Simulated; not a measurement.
# 2H-WS2 under 2H-WSe2, AA': dipole of the cell against applied field, fitted and tested on a withheld row

System: 2H-WS2 under 2H-WSe2, AA', 2 S, 2 W and 2 Se in the cell. Cell as run: a = 3.217, b = 3.217, c = 27.513 Å, angles 90.0, 90.0, 120.0°, 6 atoms. From the study “Stack of 2H-WS2 under 2H-WSe2, upper layer turned by 180° in a perpendicular field”.

Method: plane-wave DFT, PBE-D3(BJ), built-in PAW; response to a field along the normal, atoms held. The program's warnings: xc potential rough in thin density. Semilocal functionals give gaps that are too small, and excitons are not included. Spin-orbit coupling is left out, which matters for the bands of elements this heavy.

The table, with one value held back:

| applied field (V/Å) | dipole of the cell (e·Å) |
| --- | --- |
| -0.4 | -0.2086 |
| -0.3 | -0.1553 |
| -0.2 | -0.1019 |
| -0.1 | -0.0486 |
| -0.05 | -0.0219 |
| 0 | 0.0047 |
| 0.05 | 0.0314 |
| 0.1 | ? |
| 0.2 | 0.1114 |
| 0.3 | 0.1649 |
| 0.4 | 0.2184 |

Q: Choose a law, fit it, and give the withheld dipole of the cell (applied field = 0.1 V/Å).

**Law.** In a weak field the induced dipole is proportional to the field, so the points should lie on a straight line whose intercept is the permanent dipole. In symbols, p = c0 + c1 F, with dipole of the cell in e·Å.

**Fit.** Least squares on 10 rows: the means are -0.01 for F and -5.5000e-4 for the value; the sums about the means are Sxx = 0.594 and Sxy = 0.31699. So c1 = Sxy/Sxx = 0.533653 and c0 = -5.5000e-4 − c1 × (-0.01) = 0.0047865.

| applied field (V/Å) | computed | fit | computed − fit |
| --- | --- | --- | --- |
| -0.4 | -0.2086 | -0.20867 | 0.00007 |
| -0.3 | -0.1553 | -0.15531 | 0.00001 |
| -0.2 | -0.1019 | -0.10194 | 0.00004 |
| -0.1 | -0.0486 | -0.04858 | -0.00002 |
| -0.05 | -0.0219 | -0.02190 | 0.00000 |
| 0 | 0.0047 | 0.00479 | -0.00009 |
| 0.05 | 0.0314 | 0.03147 | -0.00007 |
| 0.2 | 0.1114 | 0.11152 | -0.00012 |
| 0.3 | 0.1649 | 0.16488 | 0.00002 |
| 0.4 | 0.2184 | 0.21825 | 0.00015 |

The slope, 0.534 e Å²/V, is the response of the cell; times 14.40 eV Å it is a polarisability volume α of 7.68 Å³. Over the cell's area of 8.962 Å², 4πα/A = 10.8 Å, which in a slab model is d (1 − 1/ε).

**Prediction.** At applied field = 0.1 V/Å the law predicts 0.05815 e·Å. The computed value is 0.0581 e·Å, within one unit of its last digit of the prediction. The row lies between fitted rows, so this is an interpolation. The miss is of the size of the rounding of the printed values.

Wall times in the study that this comes from, which may hold more runs than are used here (PBE-D3(BJ), WSeS, 6 atoms, k-mesh 18×18×1, cutoff 420 eV), all on 4 threads of Intel Xeon at 2.50GHz (Skylake/Cascade Lake), shared host:

| run | runs | wall time |
| --- | --- | --- |
| SCF, bands and DOS | 1 | 33 s |
| SCF and bands | 10 | 31 to 38 s each |

[Hosts, paths, dates, database ids (printed as entryN), source tags and the programs' standing remarks are cut or masked in the printed files.]

[Maps of the electrostatic potential energy from the program leave out the sawtooth potential of an applied field or a dipole correction, so their vacuum need not be flat; planar profiles and work functions include it.]
